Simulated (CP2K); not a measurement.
# Core excitations of methyl vinyl ketone

Where do the core excitations of methyl vinyl ketone lie (O K edge), and which settings decide that?

Main program and level: CP2K 2026.2; linear-response TDDFT with core-valence separation, all-electron GAPW.

## 1. Set-up

Bond lengths: C1–C2 1.338 Å, C2–C3 1.491 Å, C3–C4 1.506 Å, C3–O5 1.229 Å, C1–H6 1.087 Å, C1–H7 1.085 Å, C2–H8 1.083 Å, C4–H9 1.093 Å, C4–H10 1.094 Å, C4–H11 1.093 Å. Angles: C1–C2–C3 120.8°, C1–C2–H8 121.3°, C3–C2–H8 117.9°, C2–C1–H6 121.5°, C2–C1–H7 121.0°, H6–C1–H7 117.5°, C2–C3–C4 117.0°, C2–C3–O5 121.6°, C4–C3–O5 121.4°, C3–C4–H9 109.3°, C3–C4–H10 109.1°, C3–C4–H11 111.3°, H9–C4–H10 110.0°, H9–C4–H11 109.2°.

## 2. Relaxing the start structure

The start structure is a rough guess, built from the bonding pattern.

Contents of run.inp:

```
&GLOBAL
  PROJECT mol
  RUN_TYPE GEO_OPT
  PRINT_LEVEL LOW
  PREFERRED_DIAG_LIBRARY SCALAPACK
&END GLOBAL
&MOTION
  &GEO_OPT
    OPTIMIZER BFGS
    MAX_ITER 60
    MAX_FORCE 6.0E-4
    MAX_DR 6.0E-3
    RMS_DR 3.0E-3
  &END GEO_OPT
&END MOTION
&FORCE_EVAL
  &DFT
    BASIS_SET_FILE_NAME BASIS_MOLOPT_UZH
    POTENTIAL_FILE_NAME POTENTIAL_UZH
    CHARGE 0
    &MGRID
      CUTOFF 320
      REL_CUTOFF 40
    &END MGRID
    &SCF
      EPS_SCF 1.0E-6
      MAX_SCF 60
    &END SCF
    &XC
      &XC_FUNCTIONAL PBE
      &END XC_FUNCTIONAL
    &END XC
  &END DFT
  &SUBSYS
    &CELL
      ABC 13 13 13
      PERIODIC XYZ
    &END CELL
    &TOPOLOGY
      &CENTER_COORDINATES
      &END CENTER_COORDINATES
    &END TOPOLOGY
    &COORD
      C    -2.028000    0.012600    0.284800
      C    -0.832600   -0.173900   -0.287500
      C     0.422200    0.206400    0.422200
      C     1.719100   -0.033900   -0.303900
      O     0.402100    0.676100    1.557600
      H    -2.121500    0.444500    1.278200
      H    -2.942300   -0.263800   -0.229100
      H    -0.744500   -0.605300   -1.276900
      H     2.211300   -0.913600    0.118200
      H     2.361100    0.844200   -0.190700
      H     1.552900   -0.193400   -1.372700
    &END COORD
    &KIND C
      BASIS_SET TZV2P-MOLOPT-PBE-GTH-q4
      POTENTIAL GTH-PBE-q4
    &END KIND
    &KIND O
      BASIS_SET TZV2P-MOLOPT-PBE-GTH-q6
      POTENTIAL GTH-PBE-q6
    &END KIND
    &KIND H
      BASIS_SET TZV2P-MOLOPT-PBE-GTH-q1
      POTENTIAL GTH-PBE-q1
    &END KIND
  &END SUBSYS
&END FORCE_EVAL
```

Command:

```sh
$ OMP_NUM_THREADS=2 cp2k.psmp -i run.inp -o run.out
```

Numbers of over 12 decimals in the logs are rounded to 6 here.

Log:

```text
 [... set-up and first SCF ...]
    17 DIIS/Diag.  0.47E-06    1.1     0.00000059       -42.3152879440 -1.66E-12
  *** SCF run converged in    17 steps ***
  Electronic density on regular grids:        -28.0000000024       -0.0000000024
  Core density on regular grids:               27.9999999981       -0.0000000019
  Total charge density on r-space grids:       -0.0000000042
  Total charge density g-space grids:          -0.0000000042
  Overlap energy of the core charge distribution:               3.11129e-06
[...]
Total charge density on r-space grids:        0.0000000548
  Total charge density g-space grids:           0.0000000548
  Overlap energy of the core charge distribution:               2.78402e-06
  Self energy of the core charge distribution:               -103.306353
  Core Hamiltonian energy:                                     31.402002
  Hartree energy:                                              42.133835
  Exchange-correlation energy:                                -12.546858
  Total energy:                                               -42.317371
 ENERGY| Total FORCE_EVAL ( QS ) energy [hartree]            -42.317371
```

Elapsed: 14 min, on 2 threads of Arm Neoverse V2, shared host; peak memory 1.2 GiB.

The optimisation converged. Bond lengths (Å): C1–C2 1.340, C2–C3 1.496, C3–C4 1.513, C3–O5 1.231, C–H 1.089 to 1.101.

## 3. O K edge, PBEh(45%), aug-cc-pVDZ

One atom of each bonding pattern is excited: O5 (bonded to C).

Contents of run.inp:

```
&GLOBAL
  PROJECT mol
  RUN_TYPE ENERGY
  PRINT_LEVEL LOW
  PREFERRED_DIAG_LIBRARY SCALAPACK
&END GLOBAL
&FORCE_EVAL
  &DFT
    BASIS_SET_FILE_NAME EMSL_BASIS_SETS
    POTENTIAL_FILE_NAME POTENTIAL
    AUTO_BASIS RI_XAS MEDIUM
    CHARGE 0
    &MGRID
      CUTOFF 300
      REL_CUTOFF 50
      NGRIDS 5
    &END MGRID
    &QS
      METHOD GAPW
    &END QS
    &POISSON
      PERIODIC NONE
      PSOLVER WAVELET
    &END POISSON
    &SCF
      SCF_GUESS ATOMIC
      EPS_SCF 1.0E-07
      MAX_SCF 60
    &END SCF
    &XC
      &XC_FUNCTIONAL
        &HYB_GGA_XC_PBEH
          _BETA 0.45
        &END HYB_GGA_XC_PBEH
      &END XC_FUNCTIONAL
      &HF
        FRACTION 0.45
        &MEMORY
          MAX_MEMORY 3600
        &END MEMORY
      &END HF
    &END XC
    &XAS_TDP
      &DONOR_STATES
        DEFINE_EXCITED BY_INDEX
        ATOM_LIST 5
        STATE_TYPES 1s
        N_SEARCH 5
        LOCALIZE
      &END DONOR_STATES
      TAMM_DANCOFF T
      N_EXCITED 30
      GRID O 150 200
      &KERNEL
        RI_REGION 3
        &XC_FUNCTIONAL
          &HYB_GGA_XC_PBEH
            _BETA 0.45
          &END HYB_GGA_XC_PBEH
        &END XC_FUNCTIONAL
        &EXACT_EXCHANGE
          FRACTION 0.45
        &END EXACT_EXCHANGE
      &END KERNEL
    &END XAS_TDP
    &LOCALIZE
    &END LOCALIZE
  &END DFT
  &SUBSYS
    &CELL
      ABC 14 14 14
      PERIODIC NONE
    &END CELL
    &TOPOLOGY
      &CENTER_COORDINATES
      &END CENTER_COORDINATES
    &END TOPOLOGY
    &COORD
      C    -2.022864   -0.076042    0.358002
      C    -0.835237   -0.178824   -0.252942
      C     0.430857    0.248108    0.419198
      C     1.710401    0.024208   -0.357168
      O     0.432767    0.750480    1.542965
      H    -2.077602    0.330871    1.369132
      H    -2.947353   -0.389775   -0.125515
      H    -0.757783   -0.587440   -1.263113
      H     1.833841   -1.047351   -0.578767
      H     2.569842    0.384785    0.216232
      H     1.663131    0.540981   -1.328026
    &END COORD
    &KIND C
      BASIS_SET aug-cc-pVDZ
      POTENTIAL ALL
    &END KIND
    &KIND O
      BASIS_SET aug-cc-pVDZ
      POTENTIAL ALL
    &END KIND
    &KIND H
      BASIS_SET aug-cc-pVDZ
      POTENTIAL ALL
    &END KIND
  &END SUBSYS
&END FORCE_EVAL
```

Log:

```text
[banner, memory and clock lines left out]
 [... set-up lines ...]
 [... banner ...]
 TOTAL NUMBERS AND MAXIMUM NUMBERS
  Total number of            - Atomic kinds:                                   3
                             - Atoms:                                         11
                             - Shell sets:                                    70
                             - Shells:                                        75
                             - Primitive Cartesian functions:                127
                             - Cartesian basis functions:                    179
                             - Spherical basis functions:                    169
  Maximum angular momentum of the orbital basis functions:                     2
 SCF PARAMETERS         Density guess:                                    ATOMIC
                        max_scf:                                              60
                        max_scf_history:                                       0
                        max_diis:                                              4
                        eps_scf:                                        1.00E-07
                        eps_scf_history:                                0.00E+00
                        eps_diis:                                       1.00E-01
                        eps_eigval:                                     1.00E-05
                        level_shift [a.u.]:                             0.000000
                        Mixing method:                           DIRECT_P_MIXING
                        No outer SCF
 Extrapolation method: initial_guess
 Number of electrons:                                                         38
 Number of occupied orbitals:                                                 19
 Number of molecular orbitals:                                                19
 Number of orbital functions:                                                169
 Number of independent orbital functions:                                    169
 SCF WAVEFUNCTION OPTIMIZATION
  Step     Update method      Time    Convergence         Total energy    Change
     1 P_Mix/Diag. 0.40E+00   10.0     0.80986799      -232.1023813322 -2.32E+02
     2 P_Mix/Diag. 0.40E+00    2.8     0.39446808      -231.4860891678  6.16E-01
     3 P_Mix/Diag. 0.40E+00    2.8     0.24691562      -231.2266869005  2.59E-01
     4 P_Mix/Diag. 0.40E+00    2.9     0.15201562      -231.1137640100  1.13E-01
     5 P_Mix/Diag. 0.40E+00    2.8     0.09372384      -231.0619507128  5.18E-02
     6 DIIS/Diag.  0.43E-02    2.9     0.08826886      -231.0367863248  2.52E-02
     7 DIIS/Diag.  0.15E-02    2.9     0.00115987      -231.0079055411  2.89E-02
     8 DIIS/Diag.  0.10E-02    2.7     0.00342430      -231.0079089369 -3.40E-06
     9 DIIS/Diag.  0.10E-02    2.8     0.00176484      -231.0079096810 -7.44E-07
    10 DIIS/Diag.  0.27E-03    2.9     0.00032301      -231.0079103497 -6.69E-07
    11 DIIS/Diag.  0.33E-04    2.8     0.00002968      -231.0079103922 -4.25E-08
    12 DIIS/Diag.  0.14E-04    2.8     0.00001075      -231.0079103938 -1.54E-09
    13 DIIS/Diag.  0.77E-05    2.7     0.00000645      -231.0079103939 -7.66E-11
    14 DIIS/Diag.  0.22E-05    2.8     0.00000348      -231.0079103939 -4.55E-11
    15 DIIS/Diag.  0.26E-05    2.8     0.00000141      -231.0079103939 -8.81E-13
    16 DIIS/Diag.  0.12E-05    2.9     0.00000038      -231.0079103939 -3.13E-12
    17 DIIS/Diag.  0.24E-06    2.9     0.00000049      -231.0079103939 -4.55E-13
    18 DIIS/Diag.  0.30E-06    2.9     0.00000024      -231.0079103939 -8.53E-14
    19 DIIS/Diag.  0.68E-07    2.9     0.00000005      -231.0079103939 -5.68E-14
  *** SCF run converged in    19 steps ***
  Electronic density on regular grids:        -28.6778107061        9.3221892939
  Core density on regular grids:               38.0000000000       -0.0000000000
  Hard and soft densities (Lebedev):         -196.8493598915     -187.5271701891
  Total Rho_soft + Rho1_hard - Rho1_soft      -38.0000004084
  Total charge density (r-space):              -0.0000004084
  Total Rho_soft + Rho0_soft (g-space):        -0.0000004732
  Overlap energy of the core charge distribution:               1.00903e-05
  Self energy of the core charge distribution:               -197.823950
  Core Hamiltonian energy:                                    -33.054376
  Hartree energy:                                              72.182452
  Exchange-correlation energy:                                 -7.658025
  Hartree-Fock Exchange energy:                               -13.955873
  GAPW| Exc from hard and soft atomic rho1:                   -10.585374
  GAPW| local Eh = 1 center integrals:                        -40.112774
  Total energy:                                              -231.007910
  !===========================================================================!
  !                              XAS TDP                                      !
  !    Starting TDDFPT driven X-rays absorption spectroscopy calculations     !
  !===========================================================================!
  # Create and initialize the XAS_TDP environment
 LOCALIZE| The spread relative to a set of orbitals is computed
 LOCALIZE| Orbitals to be localized: Those with index between          1 and        5
 LOCALIZE| Spread defined by the Berry phase operator
 LOCALIZE| Optimal unitary transformation generated by Jacobi algorithm
  XAS_TDP| Reference calculation: Restricted Closed-Shell Kohn-Sham
  XAS_TDP| Tamm-Dancoff Approximation (TDA): On
  XAS_TDP| Transition Dipole Representation: VELOCITY
  XAS_TDP| EPS_PGF_XAS: 1.0E-05 (= EPS_PGF_ORB)
  XAS_TDP| EPS_FILTER: 1.0E-10
  XAS_TDP| Radial Grid(s) Info: Kind,  na,  nr
                                   O, 150, 200
  XAS_TDP| RI Region's Radius:  3.00 Ang
  XAS_TDP| XC Kernel Functional(s) used for the kernel:
 [... set-up lines ...]
  XAS_TDP| Exact Exchange Kernel: Yes
  EXACT_EXCHANGE| Scale: 0.450
  EXACT_EXCHANGE| Potential : Coulomb
  EXACT_EXCHANGE| EPS_SCREENING: 1.0E-08
  XAS_TDP| Overlap matrix occupation:  1.00
  # Localizing core orbitals for better identification
    Spread Functional     sum_in -w_i ln(|z_in|^2)    sum_in w_i(1-|z_in|^2)
                          sum_in w_i(1-|z_in|^2)/n
    Initial Spread (Berry) :                 0.5370663117        0.5364346347
                                             0.1072869269
    Localization by iterative Jacobi rotation
    Localization  for spin   1 converged in      2 iterations
    Spread Functional     sum_in -w_i ln(|z_in|^2)    sum_in w_i(1-|z_in|^2)
                          sum_in w_i(1-|z_in|^2)/n
    Total Spread (Berry) :                   0.4472120474        0.4468210676
                                             0.0893642135
  # Diagonalize localized MOs wrt the KS matrix in the subspace of each excited
    atom for better donor state identification.
  # Assign the relevant subset of the    5  lowest energy MOs to excited atoms
                    Associated    Associated        Distance to   MO spread (Ang^2)
  Spin  MO index    atom index     atom kind    MO center (Ang)   -w_i ln(|z_ij|^2)
     1         1             5             O          1.247E-04           1.498E-02
  # Integrating the xc kernel on the atomic grids ...
      Excited atom, natoms in RI_REGION:
                 5                    7
  # Computing the RI 3-center Coulomb integrals ...
  # Computing the RI 3-center Exchange integrals for batch    1(/   1) of 1 atoms of kind: O
  # Start of calculations for donor state of type 1s for atom   5 of kind O
    The following localized MO(s) have been associated with the donor state(s)
    based on the overlap with the components of a minimal STO basis:
                                             Spin   MO index     overlap(sum)
                                                1          1          0.99564
    The next best overlap for spin 1 is 0.00000 for MO with index    1
    Mulliken population analysis retricted to the associated MO(s) yields:
                                                  Spin  MO index     charge
                                                     1         1      0.996
    Calculations done:
    First singlet XAS excitation energy (eV):                526.152194
  !===========================================================================!
  !     End of TDDFPT driven X-rays absorption spectroscopy calculations      !
  !===========================================================================!
 ENERGY| Total FORCE_EVAL ( QS ) energy [hartree]           -231.007910
```

Run time: 66 s. Hardware: 2 threads; peak memory 1.9 GiB.

169 basis functions. The leading line of an atom is its first one with 35 % of the strongest within 2.5 eV of its lowest line over the strength cut. The first lines with a strength over 0.0015, states within 0.01 eV together:

| atom | energy (eV) | states | strength, one atom |
| --- | --- | --- | --- |
| O5 (bonded to C) | 526.15 | 1 | 0.0400 |
|  | 531.55 | 1 | 0.0043 |
|  | 533.68 | 1 | 0.0021 |
|  | 534.29 | 1 | 0.0020 |
|  | 534.41 | 1 | 0.0015 |
|  | 535.13 | 1 | 0.0083 |
|  | 535.32 | 1 | 0.0017 |

On this uncorrected scale the thresholds (GW2X ionisation energy less its shift, from the run below) lie at O5 532.7 eV; lines above them are discretised continuum.

Broadened with Gaussians of full width 0.5 eV, alike atoms added (oscillator strength per eV; rows of zeros left out):

| E (eV) | sum |
| --- | --- |
| 525.50 | 0.001 |
| 525.75 | 0.013 |
| 526.00 | 0.058 |
| 526.25 | 0.068 |
| 526.50 | 0.020 |
| 526.75 | 0.001 |
| 531.25 | 0.003 |
| 531.50 | 0.009 |
| 531.75 | 0.009 |
| 532.00 | 0.006 |
| 532.25 | 0.004 |
| 532.50 | 0.003 |
| 532.75 | 0.002 |
| 533.00 | 0.001 |
| 533.25 | 0.002 |
| 533.50 | 0.006 |
| 533.75 | 0.008 |
| 534.00 | 0.005 |
| 534.25 | 0.007 |
| 534.50 | 0.008 |
| 534.75 | 0.007 |
| 535.00 | 0.016 |
| 535.25 | 0.017 |
| 535.50 | 0.007 |
| 535.75 | 0.003 |
| 536.00 | 0.003 |
| 536.25 | 0.007 |
| 536.50 | 0.015 |
| 536.75 | 0.018 |
| 537.00 | 0.017 |
| 537.25 | 0.011 |
| 537.50 | 0.006 |
| 537.75 | 0.005 |

## 4. GW2X correction, O K edge

Changed: GW2X switched on. The orbitals of the earlier run with this functional and basis are copied in, so most of the SCF is skipped.

Changes to run.inp since step 3:

```diff
@@ -25,3 +25,3 @@
     &SCF
-      SCF_GUESS ATOMIC
+      SCF_GUESS RESTART
       EPS_SCF 1.0E-07
@@ -64,2 +64,4 @@
       &END KERNEL
+      &GW2X
+      &END GW2X
     &END XAS_TDP
```

Log:

```text
 [... SCF ...]
 Total energy:                                              -231.007910
 [...]
  # Start of calculations for donor state of type 1s for atom   5 of kind O
    The following localized MO(s) have been associated with the donor state(s)
    based on the overlap with the components of a minimal STO basis:
                                             Spin   MO index     overlap(sum)
                                                1          1          0.99564
    The next best overlap for spin 1 is 0.00000 for MO with index    1
    Mulliken population analysis retricted to the associated MO(s) yields:
                                                  Spin  MO index     charge
                                                     1         1      0.996
    - GW2X correction for donor MO with spin  1 and MO index    1:
                             iteration                convergence (eV)
                                     1                       16.083060
                                     2                        5.537368
                                     3                        0.201822
                                     4                        0.000208
      Final GW2X shift for this donor MO (eV):   4.698972
    Calculations done:
    First singlet XAS excitation energy (eV):                530.851165
    Ionization potentials for XPS (GW2X):                    537.420971
  !===========================================================================!
  !     End of TDDFPT driven X-rays absorption spectroscopy calculations      !
  !===========================================================================!
 ENERGY| Total FORCE_EVAL ( QS ) energy [hartree]           -229.821689
```

The job ended after 17 s (2 threads; peak memory 1.9 GiB; 29 s of CPU time).

The closing ENERGY line (-229.822 Ha) differs from the SCF total energy (-231.008 Ha); it is printed after the GW2X step and isn't used here.

Against PBEh(45%) in aug-cc-pVDZ, the leading line moves by +4.70 eV, to 530.85 eV.

| atom | GW2X shift (eV) | core ionisation energy (eV) | leading line (eV) | term value (eV) |
| --- | --- | --- | --- | --- |
| O5 | 4.70 | 537.42 | 530.85 | 6.57 |

## 5. Another functional, O K edge

Changed: functional from PBEh(45%) to PBE0.

Changes to run.inp since step 3:

```diff
@@ -32,3 +32,2 @@
         &HYB_GGA_XC_PBEH
-          _BETA 0.45
         &END HYB_GGA_XC_PBEH
@@ -36,3 +35,3 @@
       &HF
-        FRACTION 0.45
+        FRACTION 0.25
         &MEMORY
@@ -57,3 +56,2 @@
           &HYB_GGA_XC_PBEH
-            _BETA 0.45
           &END HYB_GGA_XC_PBEH
@@ -61,3 +59,3 @@
         &EXACT_EXCHANGE
-          FRACTION 0.45
+          FRACTION 0.25
         &END EXACT_EXCHANGE
```

Log:

```text
 [... SCF ...]
 Total energy:                                              -230.989939
 [...]
  # Start of calculations for donor state of type 1s for atom   5 of kind O
    The following localized MO(s) have been associated with the donor state(s)
    based on the overlap with the components of a minimal STO basis:
                                             Spin   MO index     overlap(sum)
                                                1          1          0.99483
    The next best overlap for spin 1 is 0.00000 for MO with index    1
    Mulliken population analysis retricted to the associated MO(s) yields:
                                                  Spin  MO index     charge
                                                     1         1      0.995
    Calculations done:
    First singlet XAS excitation energy (eV):                518.297688
  !===========================================================================!
  !     End of TDDFPT driven X-rays absorption spectroscopy calculations      !
  !===========================================================================!
 ENERGY| Total FORCE_EVAL ( QS ) energy [hartree]           -230.989939
```

Elapsed: 62 s, on 2 threads; peak memory 2 GiB.

Against PBEh(45%) in aug-cc-pVDZ, the leading line moves by -7.85 eV, to 518.30 eV; the strength of O5's goes from 0.0400 to 0.0305. The next line of O5 over the strength cut lies 3.82 eV higher, against 5.40.

[end of part 1 of 2]

[Banner, clock and machine lines of the logs are left out without a mark of their own.]

[Logs are printed without paths, hosts, clocks, repeated set-up lines and the standing remarks that a program may print on its own settings, such as how far it seeks lower states.]

[Hosts, paths, dates, database ids (printed as entryN), source tags and the programs' standing remarks are cut or masked in the printed files.]
